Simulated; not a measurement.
# Simulated STM of Ta(110)-(2x1)-Si surface alloy, part 4 of 4

What would an STM show on Ta(110)-(2x1)-Si surface alloy at several biases?

Plane-wave DFT, PBE, built-in PAW (the session's first sound run).

So far, work function, upper face (eV): step 2 (relaxing the slab, PBE) 4.17; step 3 (band densities for the images, PBE) 4.18; step 4 (another functional: hamiltonian.xc = "rpbe") 4.05; step 5 (another functional: hamiltonian.xc = "r2scan") 4.18.

## (7) A changed input: efield.ramp_width = 0.04

Level of this step: plane-wave DFT, PBE, built-in PAW; Tersoff-Hamann images.

Another changed input: it repeats the earlier run that gave the images with efield.ramp_width from 0.06 to 0.04; its output block differs too.

The input, input.yaml:

```yaml
crystal:
  lattice:
    - [5.7330881731, 0.0, 0.0]
    - [0.9555146955, 2.7026036829, 0.0]
    - [0.0, 0.0, 24.3215703372]
  atoms:
    - { symbol: Ta, position: [0.0, 0.0, 0.3494840128] }
    - { symbol: Ta, position: [0.5, 0.0, 0.3494840128] }
    - { symbol: Ta, position: [0.25, 0.5, 0.4457164277] }
    - { symbol: Ta, position: [0.75, 0.5, 0.4457164277] }
    - { symbol: Ta, position: [0.0028350983, -0.0132072013, 0.5417076668] }
    - { symbol: Ta, position: [0.4971649017, 0.0132072013, 0.5417076668] }
    - { symbol: Ta, position: [0.25, 0.5, 0.6336501017] }
    - { symbol: Si, position: [0.75, 0.5, 0.6282431048] }
kpoints:
  mp_grid: { grid: [12, 22, 1] }
hamiltonian:
  xc: pbe
scf:
  occupations: { method: fermi_dirac, width: 0.05 }
  convergence: { dr2_threshold: 1.0e-09 }
  n_extra_bands: 18
efield:
  axis: 3
  dipole_correction: true
  ramp_position: 0.97
  ramp_width: 0.04
output:
  band_densities: [{ e_range: [-0.4, 0] }, { e_range: [0, 0.4] }]
  write_potential: true
  write_density: true
  volumetric_format: npy
```

The run is started by

```sh
> dft run input.yaml --threads 4 --pin off --max-ram 6144MiB --backend cpu --events-out ev --progress --plain --runs-dir out
```

Numbers of over 12 decimals in the logs are rounded to 6 here.

What it wrote:

```text
[...]
Crystal: 8 atoms, lattice volume = 376.845 Å³
Basis set: ecut = 420 eV, 7369 PW (Γ)
Bands: 66, of which v1, the nominal top of the filled ones, is band 48 counted from 1 (47 counted from 0)
Symmetry: 2 space group operations
[...]
k-points: 134 of 264
[...]
SCF iter   1: F=—  HF=-70158.021489 eV  |F-HF|=—  |Δ(HF+E_count)|=         —  Δρ=6.18e-3  dr2=2.64e0  ethr=1.77e-3  p=-0.008 e·Å  D=-3.91e-3 V/Å  ΔV_dip=0.10 eV  dr2_dipole=5.41e-1  V_vac-E_F(+/−)=4.95/4.86 eV  ⟨swp⟩=8.5  Hψ=41934  notcnv=0  defer=545
[...]
SCF iter  10: F=-70157.920468 eV  HF=-70157.920468 eV  |F-HF|=2.33e-10  |Δ(HF+E_count)|=   4.00e-9  Δρ=1.97e-7  dr2=3.32e-10  ethr=1.05e-12  p=0.052 e·Å  D=2.51e-2 V/Å  ΔV_dip=-0.61 eV  dr2_dipole=1.14e-11  V_vac-E_F(+/−)=4.18/4.79 eV  ⟨swp⟩=15.3  Hψ=36334  notcnv=0
SCF 1 converged in 10 iterations: F = -70157.920468 eV  dr2 = 3.32e-10
[...]
SCF converged after 10 iterations
Free energy (F): -70157.920468 eV
[...]
Internal energy: -70157.847032 eV  (E = F + TS)
E sigma→0 (E₀):  -70157.883750 eV
Entropy (-TS):   -0.073436 eV (-9.179 meV/atom)
Fermi energy:    3.997252 eV
Dipole field:    D = 0.025141 V/Å  (p = 0.052359 e·Å, saw-weighted, corrected)
Work function:   Φ+ = 4.1786 eV   Φ− = 4.7901 eV
[...]
--- Band table (eV; the first three rows and the last of 134) ---
  k-point 0: bands = [... 44 lower, 3.6123, 3.8757, 4.1663, 4.1839, 4.3531, 4.6947, 5.0054, 5.3105, ... 14 higher]
  k-point 1: bands = [... 44 lower, 3.6133, 3.8178, 4.1025, 4.1632, 4.3790, 4.6269, 4.8949, 5.2889, ... 14 higher]
  k-point 2: bands = [... 44 lower, 3.6219, 3.7022, 3.9034, 4.1353, 4.3724, 4.5018, 4.6387, 5.0317, ... 14 higher]
  k-point 133: bands = [... 44 lower, 3.3222, 3.6290, 4.0460, 4.1703, 4.3209, 4.4586, 5.2955, 5.5042, ... 14 higher]
--- Band densities, each state counted as filled ---
  window                                       electrons  max residual (eV)  cut levels
  e_range: [-0.4, 0]                            4.303030             6.6e-6           0
  e_range: [0, 0.4]                             3.196970             7.3e-5           0
```

Run time: 2.1 min. Hardware: 4 threads of Arm Neoverse V1, shared host; peak memory 3.3 GiB.

This step gave:

| Item | Value |
| --- | --- |
| energy at zero smearing | -70157.8837 eV |
| work function, upper face | 4.179 eV |
| work function, lower face | 4.790 eV |
| dipole along the normal | 0.05236 e·Å |
| decay constant at -0.4 V | 1.170 Å⁻¹ |
| decay constant at +0.4 V | 1.093 Å⁻¹ |
| step between the vacuum levels | -0.6115 eV |

Tip height over the top atom over a1 and a2. Constant current at the density 6.755e-04 e/Å^3, sample bias -0.4 V.

Ten even steps from '0' (1.90 Å) to '9' (2.75 Å):
```
67899999876431000124
67899999876532100134
67899999876532111234
67899999876543222234
67899999876543332335
67899999876544333345
67889999876554443445
67889999876554444445
67889998876554444455
67889998876554444455
67889998876554444455
67899998876544444455
67899998876544344455
67899999876543333445
67899999876533233345
67899999876432222345
67899999876432111235
67899999876431001235
67899999876421000134
67899999876421000124
```
Columns: a1 from 0 to 0.95; rows upwards: a2 from 0 to 0.95.

Tip height over the top atom over a1 and a2. Constant current at the density 5.542e-04 e/Å^3, sample bias +0.4 V.

Ten even steps from '0' (1.84 Å) to '9' (2.83 Å):
```
56899999875310000013
56899999875310000123
56789999875310011223
56789999876421112234
56789999876431112334
56789999876532222345
67788999876543223345
67788998876543223345
67888988876543333345
67888988876543333345
67888988876543333345
67889988776543322345
67899988776543322345
67899998765543222235
67899998765433211134
67899998765432211124
57899998765322110013
57899999865321000013
57899999865310000013
57899999875310000013
```
Columns: a1 from 0 to 0.95; rows upwards: a2 from 0 to 0.95.

| quantity | this run | earlier run | difference |
| --- | --- | --- | --- |
| work function, upper face (eV) | 4.179 | 4.179 | 1.8e-6 |
| work function, lower face (eV) | 4.790 | 4.790 | -2.9e-6 |
| dipole along the normal (e·Å) | 0.05236 | 0.05236 | -6.1e-7 |
| decay constant at -0.4 V (Å⁻¹) | 1.170 | 1.170 | 1.2e-6 |
| corrugation at -0.4 V, setpoint from 2.5 Å (Å) | 0.8565 | 0.8565 | -8.1e-8 |
| decay constant at +0.4 V (Å⁻¹) | 1.093 | 1.093 | -2.1e-7 |
| corrugation at +0.4 V, setpoint from 2.5 Å (Å) | 0.9937 | 0.9937 | -3.6e-8 |

Nothing in the table moves by 0.01 in its unit (for the dipole 0.5 % and 5e-5 e·Å).

## (8) Summary of results

* work function: 4.18 eV
* filled states, sample bias -0.05 V, setpoint the mean density at 2.5 Å: corrugation 1.1 Å, highest 1.4 Å off the nearest upper atom (Ta)
* filled states, sample bias -0.05 V, setpoint the mean density at 4 Å: corrugation 0.69 Å, highest 1.4 Å off the nearest upper atom (Ta)
* filled states, sample bias -0.4 V, setpoint the mean density at 2.5 Å: corrugation 0.86 Å, highest 1.4 Å off the nearest upper atom (Ta)
* filled states, sample bias -0.4 V, setpoint the mean density at 4 Å: corrugation 0.54 Å, highest 1.4 Å off the nearest upper atom (Ta)
* filled states, sample bias -1.2 V, setpoint the mean density at 2.5 Å: corrugation 0.65 Å, highest 1.4 Å off the nearest upper atom (Ta)
* filled states, sample bias -1.2 V, setpoint the mean density at 4 Å: corrugation 0.39 Å, highest 1.4 Å off the nearest upper atom (Ta)
* empty states, sample bias +0.05 V, setpoint the mean density at 2.5 Å: corrugation 0.81 Å, highest 1.4 Å off the nearest upper atom (Ta)
* empty states, sample bias +0.05 V, setpoint the mean density at 4 Å: corrugation 0.58 Å, highest 1.4 Å off the nearest upper atom (Ta)
* empty states, sample bias +0.4 V, setpoint the mean density at 2.5 Å: corrugation 0.99 Å, highest 1.4 Å off the nearest upper atom (Ta)
* empty states, sample bias +0.4 V, setpoint the mean density at 4 Å: corrugation 0.75 Å, highest 1.4 Å off the nearest upper atom (Ta)
* empty states, sample bias +1.2 V, setpoint the mean density at 2.5 Å: corrugation 1.4 Å, highest 1.4 Å off the nearest upper atom (Ta)
* empty states, sample bias +1.2 V, setpoint the mean density at 4 Å: corrugation 0.97 Å, highest 1.4 Å off the nearest upper atom (Ta)

What this shows: The bright spots lie over a site between the upper atoms in the filled states and over a site between the upper atoms in the empty states, with corrugations from 0.39 to 1.4 Å. Between 3 and 5 Å the density falls as exp(−2κz) with κ from 0.97 to 1.19 Å⁻¹, so the current drops by a factor of 6.9 to 11 per ångström. Windows of 0.1 eV or less hold few states of the mesh, so their images are sensitive to sampling. The Tersoff-Hamann model takes an s-wave tip and leaves out forces between tip and sample. Images nearer than 3 Å are at the edge of what it can describe. The in-plane cell was held at the value typed in, not relaxed. Spin-orbit coupling is left out, which matters for the bands of elements this heavy.

[Logs are printed without paths, hosts, clocks, repeated set-up lines and the standing remarks that a program may print on its own settings, such as how far it seeks lower states.]

[Hosts, paths, dates, database ids (printed as entryN), source tags and the programs' standing remarks are cut or masked in the printed files.]
